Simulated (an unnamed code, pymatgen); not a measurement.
## ZnGaGePb2: calculated diffraction lines

Space group I4mm (no. 107), a = 5.0699 Å, c = 10.5013 Å.

| site | atom | x | y | z |
| --- | --- | --- | --- | --- |
| 4b | Pb | 0 | 1/2 | 0.3507 |
| 2a | Ge | 1/2 | 1/2 | 0.4871 |
| 2a | Ga | 0 | 0 | 0.2181 |
| 2a | Zn | 1/2 | 1/2 | 0.1150 |

A made-up structure: cell and coordinates come from a r2SCAN relaxation of a made-up starting structure.

Predict the lines for Cu Kα1 X-rays, λ = 1.54056 Å, 0° to 70° (the 25 strongest lines), with isotropic B of 0.46 Å² (Pb), 0.65 Å² (Ge), 0.67 Å² (Ga) and 0.94 Å² (Zn).

```tsv
2θ (°)	d (Å)	I	hkl
16.872	5.2507	41.2	002
19.426	4.5657	2.1	101
24.815	3.5850	11.4	110
30.160	2.9607	100.0	112
31.020	2.8806	9.0	103
34.124	2.6253	8.1	004
35.379	2.5350	52.2	200
39.440	2.2828	20.6	202
40.676	2.2163	0.6	211
42.651	2.1181	37.3	114
46.779	1.9404	4.4	105
47.753	1.9030	5.0	213
49.972	1.8236	10.9	204
50.900	1.7925	17.9	220
52.221	1.7502	3.5	006
54.011	1.6964	8.3	222
57.429	1.6033	2.6	310
58.649	1.5728	10.5	116
59.990	1.5408	3.9	215
60.311	1.5334	26.4	312
60.813	1.5219	1.1	303
62.710	1.4804	5.4	224
64.662	1.4403	7.3	206
67.103	1.3937	0.1	321
68.520	1.3683	17.5	314
```

The strongest lines are 112 at 30.16°, 200 at 35.38° and 002 at 16.87°. These are simulated lines (pymatgen; kinematic powder X-ray diffraction, neutral independent atoms without anomalous dispersion, Lorentz-polarisation factor of an unpolarised beam without monochromator).

Intensity goes as |F|² × multiplicity × Lorentz-polarisation factor, with F = Σ f exp(−B s²) × Σ exp 2πi(hx + ky + lz) over the elements, s = sin θ/λ (f in electrons):

| hkl | s (Å⁻¹) | Pb: f·T × phase sum | Ge: f·T × phase sum | Ga: f·T × phase sum | Zn: f·T × phase sum | abs F | m | LP | I |
| --- | --- | --- | --- | --- | --- | --- | --- | --- | --- |
| 112 | 0.169 | 71.17 × (1.20+3.82i) | 26.28 × (1.97-0.32i) | 25.60 × (-1.84+0.78i) | 24.77 × (0.25+1.98i) | 345.9 | 8 | 26.7 | 100.0 |
| 105 | 0.258 | 62.95 × (0.00) | 22.52 × (1.84-0.79i) | 21.88 × (1.69+1.08i) | 20.85 × (1.78+0.91i) | 118.0 | 8 | 10.2 | 4.4 |
| 002 | 0.095 | 77.62 × (-1.20-3.82i) | 29.54 × (1.97-0.32i) | 28.67 × (-1.84+0.78i) | 27.85 × (0.25+1.98i) | 241.9 | 2 | 90.0 | 41.2 |

For 112, |F| is 79 % of what all atoms in phase would give; for 105 it is 31 %.

Q: Which lines appear with neutrons of λ = 1.1545 Å between 1° and 50°, and how strong are they (lines of intensity 2 or more; isotropic B of 0.42 Å² (Pb), 0.64 Å² (Ge), 0.62 Å² (Ga) and 0.83 Å² (Zn))?

```tsv
2θ (°)	d (Å)	I	hkl
12.624	5.2507	14.9	002
14.527	4.5657	12.5	101
22.486	2.9607	100.0	112
23.120	2.8806	28.5	103
25.404	2.6253	2.4	004
26.325	2.5350	84.3	200
29.294	2.2828	11.4	202
30.195	2.2163	5.8	211
31.630	2.1181	60.2	114
34.615	1.9404	21.7	105
35.316	1.9030	24.2	213
36.908	1.8236	4.7	204
37.572	1.7925	41.5	220
38.515	1.7502	4.9	006
39.789	1.6964	6.4	222
43.064	1.5728	13.9	116
44.005	1.5408	26.8	215
44.229	1.5334	52.4	312
44.580	1.5219	7.5	303
45.902	1.4804	3.1	224
47.255	1.4403	13.3	206
48.936	1.3937	2.3	321
49.906	1.3683	49.7	314
```

The strongest lines are 112 at 22.49°, 200 at 26.32° and 114 at 31.63°. These are simulated lines (pymatgen; kinematic powder neutron diffraction, constant wavelength, bound coherent scattering lengths of natural elements, Lorentz factor 1/(sin² θ cos θ), nuclear scattering alone).

Scattering powers: Pb Z = 82, b = 9.405 fm, Ge Z = 32, b = 8.185 fm, Ga Z = 31, b = 7.288 fm and Zn Z = 30, b = 5.68 fm.

Run times and hardware (ZnGaGePb2), all on 4 threads of Arm Neoverse V1, shared host:

| program | run | level | atoms | k-mesh | cutoff | wall time |
| --- | --- | --- | --- | --- | --- | --- |
| pymatgen | X-ray powder pattern | – | – | – | – | 1.5 s |
| pymatgen | neutron powder pattern | – | – | – | – | 1.4 s |
| unnamed code | cell relaxation | r2SCAN | 5 | 8×8×8 | 500 eV | 2.7 min |

[Logs are printed without paths, hosts, clocks, repeated set-up lines and the standing remarks that a program may print on its own settings, such as how far it seeks lower states.]

[A formula made up here can match a known compound.]
